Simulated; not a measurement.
# CaF2/CeO2: short-period superlattices

Aim: gap, minibands and decay constants of CaF2/CeO2 superlattices of several periods. The crystals are CaF2 fluorite(111) and CeO2 fluorite(111), on a common net of side 3.896 Å (+0.0 % and +0.9 % against typed lattice constants near PBE's). Layer spacings come from each crystal relaxed along the normal on that net, and the joins take bond lengths estimated from both crystals. The stacks are then relaxed. The first steps treat the bulk crystals alone.

Program: an electronic-structure code. Level of theory: PBE DFT, plane waves, PAW files, in the first sound run; inputs show where later runs differ. Results are calculated unless marked as measured.

This is a report of a sequence of runs, with most program output left out.

### 1. The structure

The structure is cubic, space group Fm-3m (No. 225). Conventional cell: a = 5.510 Å, b = 5.510 Å, c = 5.510 Å, α = 90.00°, β = 90.00°, γ = 90.00°. F has 4 Ca at 2.39 Å nearest. Nearest to Ca lie 8 F at 2.39 Å. Farther neighbours and most contacts between anions are not listed.

Structure file:

```cif
data_structure
_symmetry_space_group_name_H-M 'Fm-3m'
_symmetry_Int_Tables_number 225
_cell_length_a 5.5099
_cell_length_b 5.5099
_cell_length_c 5.5099
_cell_angle_alpha 90.000
_cell_angle_beta 90.000
_cell_angle_gamma 90.000
_cell_volume 167.28
loop_
_atom_site_label
_atom_site_type_symbol
_atom_site_symmetry_multiplicity
_atom_site_Wyckoff_symbol
_atom_site_fract_x
_atom_site_fract_y
_atom_site_fract_z
_atom_site_occupancy
F1 F 8 c 0.75000 0.75000 0.25000 1
Ca1 Ca 4 b 0.50000 0.50000 0.50000 1
```

### 2. Relaxing along the normal, strain 0, crystal CaF2 fluorite(111)

The crystal is held to the common net and relaxed along the normal.

Contents of input.yaml:

```yaml
crystal:
  lattice:
    - [3.896, 0.0, 0.0]
    - [-1.948, 3.3740349731, 0.0]
    - [0.0, 0.0, 9.543871488]
  atoms:
    - { symbol: F, position: [0.0, 0.0, 0.0] }
    - { symbol: Ca, position: [0.3333333333, 0.6666666667, 0.0833333333] }
    - { symbol: F, position: [0.6666666667, 0.3333333333, 0.1666666667] }
    - { symbol: F, position: [0.3333333333, 0.6666666667, 0.3333333333] }
    - { symbol: Ca, position: [0.6666666667, 0.3333333333, 0.4166666667] }
    - { symbol: F, position: [0.0, 0.0, 0.5] }
    - { symbol: F, position: [0.6666666667, 0.3333333333, 0.6666666667] }
    - { symbol: Ca, position: [0.0, 0.0, 0.75] }
    - { symbol: F, position: [0.3333333333, 0.6666666667, 0.8333333333] }
kpoints:
  mp_grid: { grid: [8, 8, 4] }
scf:
  occupations: { method: fixed }
  max_iter: 120
hamiltonian:
  xc: pbe
output: {}
relax:
  f_tol: 0.01
  max_steps: 40
  cell: { fix: [a, b, angles] }
```

On the command line:

```bash
$ dft run input.yaml --threads 4 --pin off --max-ram 10240MiB --backend cpu --events-out ev --progress --plain --runs-dir out
```

Elapsed: 3.6 s, on 4 threads of Arm Neoverse V2, shared host; peak memory 0.5 GiB.

Little changed from the start: no atom moved by 0.005 Å and no cell edge by 0.1 %.

This step gave:

| Quantity | Value |
| --- | --- |
| free energy | -10319.4323 eV |
| Fermi energy | 3.078 eV |
| pressure | 0.04576 GPa |

### 3. Band edges, strain 0, crystal CaF2 fluorite(111)

The band edges of this cell are searched, off the mesh as well.

input.yaml, as its differences from that of step 2:

```diff
@@ -17,2 +17,3 @@
   mp_grid: { grid: [8, 8, 4] }
+  band_path: { path: [VBM, CBM], npoints: 24 }
 scf:
@@ -22,6 +23,7 @@
   xc: pbe
-output: {}
-relax:
-  f_tol: 0.01
-  max_steps: 40
-  cell: { fix: [a, b, angles] }
+output:
+  eigenvalues: true
+checkpoint:
+  write: CaF2.run
+  compress: false
+  write_wavefunctions: false
```

Wall time 7.4 s (4 threads); peak memory 0.48 GiB; 29 s of CPU time.

Numbers from this step:

```yaml
free_energy: -10319.4328 eV
gap_on_the_k_mesh: 7.146 eV
gap_on_path: 7.146 eV, by band count; negative where bands overlap
edge_places_on_path: 0, 0.9311 1/A along the path
```

The electronic bands at the labelled points (eV, zero at the Fermi level (highest filled level under fixed occupations); v1 is the highest filled band, c1 the lowest empty one):

| point | v4 | v3 | v2 | v1 | c1 |
| --- | --- | --- | --- | --- | --- |
| VBM | -0.55 | -0.35 | -0.35 | 0.00 | 8.05 |
| halfway | -0.40 | -0.38 | -0.36 | -0.21 | 8.33 |
| CBM | -0.64 | -0.25 | -0.25 | -0.25 | 7.15 |

The searched edges give 7.15 eV, as on the mesh.

### 4. Relaxing along the normal, strain 0.0091, crystal CeO2 fluorite(111)

System of this step: CeO2. Symmetry: R-3m, No. 166, trigonal system. Conventional cell: a = 3.896 Å, b = 3.896 Å, c = 9.397 Å, α = 90.00°, β = 90.00°, γ = 120.00°. O has 4 Ce at 2.35 to 2.38 Å nearest. Nearest to Ce lie 8 O at 2.35 to 2.38 Å. Farther neighbours and most contacts between anions are not listed.

Contents of input.yaml:

```yaml
crystal:
  lattice:
    - [3.896, 0.0, 0.0]
    - [-1.948, 3.3740349731, 0.0]
    - [0.0, 0.0, 9.3966471693]
  atoms:
    - { symbol: O, position: [0.0, 0.0, 0.0] }
    - { symbol: Ce, position: [0.3333333333, 0.6666666667, 0.0833333333] }
    - { symbol: O, position: [0.6666666667, 0.3333333333, 0.1666666667] }
    - { symbol: O, position: [0.3333333333, 0.6666666667, 0.3333333333] }
    - { symbol: Ce, position: [0.6666666667, 0.3333333333, 0.4166666667] }
    - { symbol: O, position: [0.0, 0.0, 0.5] }
    - { symbol: O, position: [0.6666666667, 0.3333333333, 0.6666666667] }
    - { symbol: Ce, position: [0.0, 0.0, 0.75] }
    - { symbol: O, position: [0.3333333333, 0.6666666667, 0.8333333333] }
kpoints:
  mp_grid: { grid: [8, 8, 4] }
scf:
  occupations: { method: fixed }
  max_iter: 120
hamiltonian:
  xc: pbe
output: {}
relax:
  f_tol: 0.01
  max_steps: 40
  cell: { fix: [a, b, angles] }
```

Wall time 13 s (4 threads); peak memory 0.57 GiB; 51 s of CPU time.

Step by step:

| step | energy less that of the first step (eV) | largest force component (eV/Å) | pressure (GPa) | volume (Å³) |
| --- | --- | --- | --- | --- |
| 1 | 0.0000 | 0.0136 | -1.55 | 123.52 |
| 2 | -0.0016 | 0.0437 | -0.80 | 122.99 |
| 3 | -0.0015 | 0.0077 | -1.18 | 123.26 |
| 4 | -0.0017 | 0.0003 | -1.12 | 123.22 |
| 5* | -0.0007 | 0.0004 | -1.14 | 123.22 |

Relaxation steps marked * repeat the geometry before them on a plane-wave basis chosen anew for their cell, so energy and pressure can jump there. Relaxation step 2 was tried and not accepted.

The run keeps the 36 symmetry operations that it works with, so distortions that break them were not tested.

| conventional cell, symmetrised | before | after | change |
| --- | --- | --- | --- |
| a (Å) | 3.896 | 3.896 | -0.0 % |
| b (Å) | 3.896 | 3.896 | -0.0 % |
| c (Å) | 9.397 | 9.374 | -0.2 % |
| volume (Å³/atom) | 13.72 | 13.69 | -0.2 % |

This step gave:

| Item | Value |
| --- | --- |
| free energy | -23147.4675 eV |
| Fermi energy | 10.62 eV |
| pressure | -1.137 GPa |

The cell shrank by 0.2 % in volume.

### 5. Band edges, strain 0.0091, crystal CeO2 fluorite(111)

The band edges of the next crystal.

Contents of input.yaml:

```yaml
crystal:
  lattice:
    - [3.896, 0.0, 0.0]
    - [-1.948, 3.3740349731, 0.0]
    - [0.0, 0.0, 9.3736887064]
  atoms:
    - { symbol: O, position: [0.0, 0.0, 0.0001852716] }
    - { symbol: Ce, position: [0.3333333333, 0.6666666667, 0.0833333333] }
    - { symbol: O, position: [0.6666666667, 0.3333333333, 0.1664813951] }
    - { symbol: O, position: [0.3333333333, 0.6666666667, 0.3335186049] }
    - { symbol: Ce, position: [0.6666666667, 0.3333333333, 0.4166666667] }
    - { symbol: O, position: [0.0, 0.0, 0.4998147284] }
    - { symbol: O, position: [0.6666666667, 0.3333333333, 0.6668519382] }
    - { symbol: Ce, position: [0.0, 0.0, 0.75] }
    - { symbol: O, position: [0.3333333333, 0.6666666667, 0.8331480618] }
kpoints:
  mp_grid: { grid: [8, 8, 4] }
  band_path: { path: [VBM, CBM], npoints: 24 }
scf:
  occupations: { method: fixed }
  max_iter: 120
hamiltonian:
  xc: pbe
output:
  eigenvalues: true
checkpoint:
  write: CeO2.run
  compress: false
  write_wavefunctions: false
```

It took 13 s on 4 threads; peak memory 0.52 GiB.

Numbers from this step:

```yaml
free_energy: -23147.4677 eV
gap_on_the_k_mesh: 1.875 eV
gap_on_path: 1.869 eV, by band count; negative where bands overlap
edge_places_on_path: 0, 0.5298 1/A along the path
```

Electronic bands along the path, in eV, zero at the Fermi level (highest filled level under fixed occupations); v1 is the highest filled band, c1 the lowest empty one:

| point | v4 | v3 | v2 | v1 | c1 | c2 | c3 | c4 |
| --- | --- | --- | --- | --- | --- | --- | --- | --- |
| VBM | -0.57 | -0.35 | -0.31 | 0.01 | 1.97 | 1.99 | 2.09 | 2.09 |
| halfway | -0.73 | -0.35 | -0.31 | -0.17 | 1.94 | 1.95 | 2.02 | 2.04 |
| CBM | -0.66 | -0.66 | -0.39 | -0.39 | 1.87 | 1.98 | 1.98 | 2.00 |

The searched edges give 1.87 eV, against 1.87 eV on the mesh.

### 6. Relaxing the interfaces, stack CaF2 3 / CeO2 3, atomic layers of each crystal 3×3

System of this step: CaF2 (3) / CeO2 (3). The cell holds 6 atoms: 2 F, 1 Ca, 2 O and 1 Ce. Cell: a = 3.896 Å, b = 3.896 Å, c = 6.695 Å, α = 73.1°, β = 106.9°, γ = 120.0°. Regions: 0: CaF2, 3 atoms (2 F and 1 Ca); 1: CeO2, 3 atoms (2 O and 1 Ce). The structure's axis is c.

The stack is relaxed at a fixed cell, since the spacings at the joins were only estimated. The total length stays as laid.

Contents of input.yaml:

```yaml
crystal:
  lattice:
    - [3.896, 0.0, 0.0]
    - [-1.948, 3.3740349731, 0.0]
    - [-1.948, 1.1246783244, 6.3058533981]
  atoms:
    - { symbol: F, position: [0.0, 0.0, 0.0] }
    - { symbol: Ca, position: [0.3753748342, 0.6246251658, 0.1261245027] }
    - { symbol: F, position: [0.7507496685, 0.2492503315, 0.2522490054] }
    - { symbol: O, position: [0.5008414709, 0.4991585291, 0.5025244127] }
    - { symbol: Ce, position: [0.8753748342, 0.1246251658, 0.6261245027] }
    - { symbol: O, position: [0.2499081976, -0.2499081976, 0.7497245927] }
kpoints:
  mp_grid: { grid: [8, 8, 4] }
scf:
  occupations: { method: fixed }
  max_iter: 120
hamiltonian:
  xc: pbe
output:
  eigenvalues: false
  forces: true
relax:
  f_tol: 0.02
  max_steps: 40
```

Wall time 7.2 s (4 threads); peak memory 0.49 GiB; 27 s of CPU time.

The steps of the relaxation:

| step | energy less that of the first step (eV) | largest force component (eV/Å) |
| --- | --- | --- |
| 1 | 0.0000 | 0.6236 |
| 2 | -0.0410 | 0.1448 |
| 3 | -0.0434 | 0.0214 |
| 4 | -0.0435 | 0.0066 |

The atoms that moved most (Å):

| atom | dx | dy | dz | length |
| --- | --- | --- | --- | --- |
| F1 | 0.000 | 0.000 | 0.066 | 0.066 |
| F3 | 0.000 | 0.000 | -0.066 | 0.066 |
| O6 | 0.000 | 0.000 | -0.019 | 0.019 |
| O4 | 0.000 | 0.000 | 0.019 | 0.019 |

Final coordinates:

```cif
data_structure
_symmetry_space_group_name_H-M 'P 1'
_symmetry_Int_Tables_number 1
_cell_length_a 3.8960
_cell_length_b 3.8960
_cell_length_c 6.6950
_cell_angle_alpha 73.084
_cell_angle_beta 106.916
_cell_angle_gamma 120.000
_cell_volume 82.89
loop_
_atom_site_label
_atom_site_type_symbol
_atom_site_fract_x
_atom_site_fract_y
_atom_site_fract_z
_atom_site_occupancy
F1 F 0.00351 0.99649 0.01054 1
Ca2 Ca 0.37537 0.62463 0.12612 1
F3 F 0.74724 0.25276 0.24171 1
O4 O 0.50185 0.49815 0.50555 1
Ce5 Ce 0.87537 0.12463 0.62612 1
O6 O 0.24890 0.75110 0.74670 1
```

Numbers from this step:

```yaml
free_energy: -11155.2009 eV
fermi_energy: 7.682 eV
```

The largest force component on a free atom ends at 0.0066 eV/Å.

### 7. Band edges of the superlattice, atomic layers of each crystal 3×3, k-mesh 8×8×4

The band edges of this cell are searched, off the mesh as well. The next step's energy window follows from its gap.

Contents of input.yaml:

```yaml
crystal:
  lattice:
    - [3.896, 0.0, 0.0]
    - [-1.948, 3.3740349731, 0.0]
    - [-1.948, 1.1246783244, 6.3058533981]
  atoms:
    - { symbol: F, position: [0.0035116969, -0.0035116969, 0.0105351618] }
    - { symbol: Ca, position: [0.3753748342, 0.6246251658, 0.1261245027] }
    - { symbol: F, position: [0.7472379716, 0.2527620284, 0.2417138436] }
    - { symbol: O, position: [0.5018501815, 0.4981498185, 0.5055505355] }
    - { symbol: Ce, position: [0.8753748342, 0.1246251658, 0.6261245027] }
    - { symbol: O, position: [0.248899487, -0.248899487, 0.7466984699] }
kpoints:
  mp_grid: { grid: [8, 8, 4] }
  band_path: { path: [VBM, CBM], npoints: 24 }
scf:
  occupations: { method: fixed }
  max_iter: 120
hamiltonian:
  xc: pbe
output:
  eigenvalues: true
  write_potential: true
  write_density: true
  volumetric_format: npy
  elf: true
```

It took 9.7 s on 4 threads; peak memory 0.47 GiB; 37 s of CPU time.

This step gave:

| Item | Value |
| --- | --- |
| free energy | -11155.2010 eV |
| gap on the k-mesh | 1.980 eV |
| gap on path | 1.970 eV, by band count; negative where bands overlap |
| edge places on path | 0, 1.623 1/A along the path |

Electronic bands along the path, in eV, zero at the Fermi level (highest filled level under fixed occupations); v1 is the highest filled band, c1 the lowest empty one:

| point | v4 | v3 | v2 | v1 | c1 | c2 | c3 | c4 |
| --- | --- | --- | --- | --- | --- | --- | --- | --- |
| VBM | -1.31 | -0.58 | -0.52 | 0.01 | 2.03 | 2.05 | 2.13 | 2.18 |
| halfway | -1.49 | -0.64 | -0.22 | -0.18 | 2.03 | 2.06 | 2.11 | 2.28 |
| CBM | -1.11 | -0.57 | -0.41 | -0.16 | 1.98 | 2.02 | 2.06 | 2.10 |

ELF in the ca plane at fractional y = 0.125, with atoms of Ce within 0.2 Å of it. It is the smooth field of the valence electrons, not physical close to the nuclei.

Ten even steps from '_' (0.01) to '@' (0.87), each cell a mean:
```
%%**::__--++++::..##@@++::##@@==::##%%
++::..==##%%##--::%%@@--::%%@@--..==**
..__--##@@@@%%==::%%@@%%%%@@**..__..::
__..++%%@@@@%%--..**@@@@%%++::________
__..==%%@@%%**::__::====::..__..______
____::++**++::____________..::::..____
..______....____........__..::..______
++==::__________::::..____....____..==
%%%%++..________........::--::____==##
@@@@**::____________--**%%%%##::..**@@
@@%%++..__....____--%%@@@@@@@@==::##@@
```
Columns run along c (6.7 Å), rows up along a (3.9 Å). Atoms in or near the plane, at fractional coordinates: Ce at (0.63, 0.88).

Electrostatic potential energy in the ca plane at fractional y = 0.125, with atoms of Ce within 0.2 Å of it. With pseudopotentials it is smooth inside the atoms' cores, unlike the true potential.

Ten even steps from '0' (-47 eV) to '9' (13 eV), each cell a mean:
```
7999999986200037997
9999878984100048999
9998547985201368999
9997447986434689999
9998679998778999999
9999999999999999999
9999999999999999999
9999999999999999999
7899999999988889999
4699999999864468995
4799999998520147984
```
Columns run along c (6.7 Å; values clipped at the 3rd and 97th percentile), rows up along a (3.9 Å). Atoms in or near the plane, at fractional coordinates: Ce at (0.63, 0.88).

Valence density in the ca plane at fractional y = 0.125, with atoms of Ce within 0.2 Å of it. It is the smooth field of the valence electrons, not physical close to the nuclei.

Values in e/Å³, 6 rows by 16 columns, each cell a mean:
```
 0.9  0.3  0.1  0.3  0.7  0.5  0.2  0.4  1.8  0.6 -1.6  1.9  1.2  0.3  0.4  1.0
 0.1  0.1  0.5  2.4  3.8  1.6  0.4  0.5  1.7  1.9  1.6  1.3  0.4  0.1  0.1  0.1
 0.0  0.1  0.5  1.4  1.5  0.5  0.1  0.2  0.4  0.5  0.4  0.2  0.1  0.1  0.0  0.0
 0.1  0.1  0.1  0.1  0.1  0.1  0.0  0.1  0.1  0.2  0.2  0.1  0.1  0.1  0.0  0.0
 1.1  0.7  0.2  0.1  0.0  0.0  0.0  0.1  0.1  0.2  0.3  0.3  0.2  0.1  0.2  0.6
 4.0  1.3  0.2  0.1  0.0  0.1  0.1  0.1  0.5  1.4  1.8  1.8  0.8  0.3  0.6  2.8
```
Columns run along c (6.7 Å), rows up along a (3.9 Å). Atoms in or near the plane, at fractional coordinates: Ce at (0.63, 0.88).

The searched edges give 1.97 eV, against 1.98 eV on the mesh.

### 8. Minibands and complex bands along the stacking, atomic layers of each crystal 3×3, k-mesh 8×8×4

This step: PBE DFT, plane waves, PAW files; complex bands by layer matching along the plane's normal.

The whole cell is now the period, so open channels are minibands and Im kz is the decay through the stack.

input.yaml, as its differences from that of step 7:

```diff
@@ -14,3 +14,2 @@
   mp_grid: { grid: [8, 8, 4] }
-  band_path: { path: [VBM, CBM], npoints: 24 }
 scf:
@@ -22,5 +21,6 @@
   eigenvalues: true
-  write_potential: true
-  write_density: true
-  volumetric_format: npy
-  elf: true
+  transmission:
+    leads: [[0, 0]]
+    kpoints: [[0.0, 0.0], [0.0, -0.5]]
+    e_range: [-1.5, 3.47]
+    de: 0.07
```

Run time: 8.4 s. Hardware: 4 threads; peak memory 0.52 GiB.

Numbers from this step:

* decay constant at the filling level, zone centre: 0.6054 Å⁻¹
* decay constant at the filling level, slowest listed point: 0.5877 Å⁻¹

Lower lead, k parallel (0, 0); values up to 1.5 1/Å, a degenerate pair printed once or twice; energies at which all values exceed this have no row. The Im kz of the slowest decaying states by energy, zero at the highest filled level on the SCF mesh:

| energy (eV) | decay 1 (Å⁻¹) | decay 2 (Å⁻¹) | decay 3 (Å⁻¹) | decay 4 (Å⁻¹) |
| --- | --- | --- | --- | --- |
| -1.50 | 0.560 | 0.596 | 0.596 | 0.631 |
| -1.29 | 0.602 | 0.602 | 0.943 | - |
| -1.08 | 0.0345 | 0.595 | 0.605 | 0.963 |
| -0.87 | 0.572 | 0.604 | 0.985 | - |
| -0.73 | 0.547 | 0.602 | 1.000 | 1.000 |
| -0.52 | 0.252 | 0.483 | 0.483 | 0.593 |
| -0.31 | 0.332 | 0.420 | 0.576 | 1.05 |
| -0.10 | 0.297 | 0.297 | 0.529 | 0.562 |
| -0.03 | 0.393 | 0.393 | 0.546 | 0.564 |
| 0.11 | 0.499 | 0.567 | 0.572 | 1.13 |
| 0.32 | 0.584 | 0.586 | 0.591 | 1.22 |
| 0.46 | 0.591 | 0.595 | 0.635 | 1.33 |
| 0.67 | 0.599 | 0.606 | 0.687 | 1.32 |
| 0.88 | 0.604 | 0.616 | 0.731 | 1.30 |
| 1.09 | 0.605 | 0.626 | 0.770 | 1.09 |
| 1.30 | 0.602 | 0.640 | 0.809 | 0.980 |
| 1.51 | 0.593 | 0.662 | 0.850 | 0.877 |
| 1.65 | 0.580 | 0.687 | 0.801 | 0.801 |
| 1.86 | 0.540 | 0.643 | 0.643 | 0.765 |
| 2.07 | 0.338 | 0.365 | 0.388 | 1.11 |
| 2.28 | 0.450 | 0.623 | 0.681 | 0.686 |
| 2.49 | 0.460 | 0.519 | 0.698 | 0.721 |
| 2.70 | 0.190 | 0.208 | 0.208 | 0.580 |
| 2.84 | 0.370 | 0.491 | 0.491 | 0.632 |
| 3.05 | 0.426 | 0.605 | 0.745 | 0.891 |
| 3.26 | 0.440 | 0.648 | 0.789 | 0.910 |
| 3.47 | 0.441 | 0.671 | 0.744 | 0.924 |

Lower lead, k parallel (0, -0.5); values up to 1.5 1/Å, a degenerate pair printed once or twice; energies at which all values exceed this have no row. Table of Im kz of the slowest decaying states by energy, zero at the highest filled level on the SCF mesh:

| energy (eV) | decay 1 (Å⁻¹) | decay 2 (Å⁻¹) | decay 3 (Å⁻¹) | decay 4 (Å⁻¹) |
| --- | --- | --- | --- | --- |
| -1.50 | 0.329 | 0.472 | 0.535 | 0.680 |
| -1.29 | 0.267 | 0.383 | 0.543 | 0.678 |
| -1.08 | 0.496 | 0.602 | 0.676 | 0.917 |
| -0.87 | 0.0693 | 0.442 | 0.465 | 0.655 |
| -0.73 | 0.191 | 0.399 | 0.564 | 0.673 |
| -0.52 | 0.187 | 0.284 | 0.450 | 0.672 |
| -0.31 | 0.149 | 0.673 | 0.675 | 0.750 |
| -0.10 | 0.200 | 0.345 | 0.683 | 0.767 |
| -0.03 | 0.283 | 0.395 | 0.686 | 0.791 |
| 0.11 | 0.380 | 0.467 | 0.696 | 0.813 |
| 0.32 | 0.465 | 0.541 | 0.716 | 0.847 |
| 0.46 | 0.504 | 0.578 | 0.735 | 0.876 |
| 0.67 | 0.546 | 0.619 | 0.781 | 0.897 |
| 0.88 | 0.575 | 0.646 | 0.860 | 0.912 |
| 1.09 | 0.593 | 0.666 | 0.883 | 0.924 |
| 1.30 | 0.599 | 0.682 | 0.839 | 0.934 |
| 1.51 | 0.593 | 0.701 | 0.824 | 0.945 |
| 1.65 | 0.577 | 0.721 | 0.841 | 0.908 |
| 1.86 | 0.513 | 0.596 | 0.745 | 0.762 |
| 2.07 | 0.448 | 0.461 | 0.565 | 0.581 |
| 2.28 | 0.604 | 0.725 | 0.832 | 0.972 |
| 2.49 | 0.489 | 0.598 | 0.639 | 0.696 |
| 2.70 | 0.529 | 0.588 | 0.622 | 0.821 |
| 2.84 | 0.238 | 0.448 | 0.607 | 0.723 |
| 3.05 | 0.462 | 0.592 | 0.622 | 0.793 |
| 3.26 | 0.528 | 0.629 | 0.634 | 0.831 |
| 3.47 | 0.552 | 0.651 | 0.654 | 0.815 |

At the listed wavevectors the last open channel is at -0.17 eV and the next at +2.28 eV on the grid, wider than the gap, since narrow bands can fall between grid energies. At +1.02 eV, the grid energy nearest the filling level (the middle of the gap on the SCF mesh), the slowest state at the listed wavevectors decays with κ = 0.588 Å⁻¹, its amplitude falling by e over 1.7 Å.

(Continued in part 2 of 2.)

[Logs are printed without paths, hosts, clocks, repeated set-up lines and the standing remarks that a program may print on its own settings, such as how far it seeks lower states.]

[Hosts, paths, dates, database ids (printed as entryN), source tags and the programs' standing remarks are cut or masked in the printed files.]
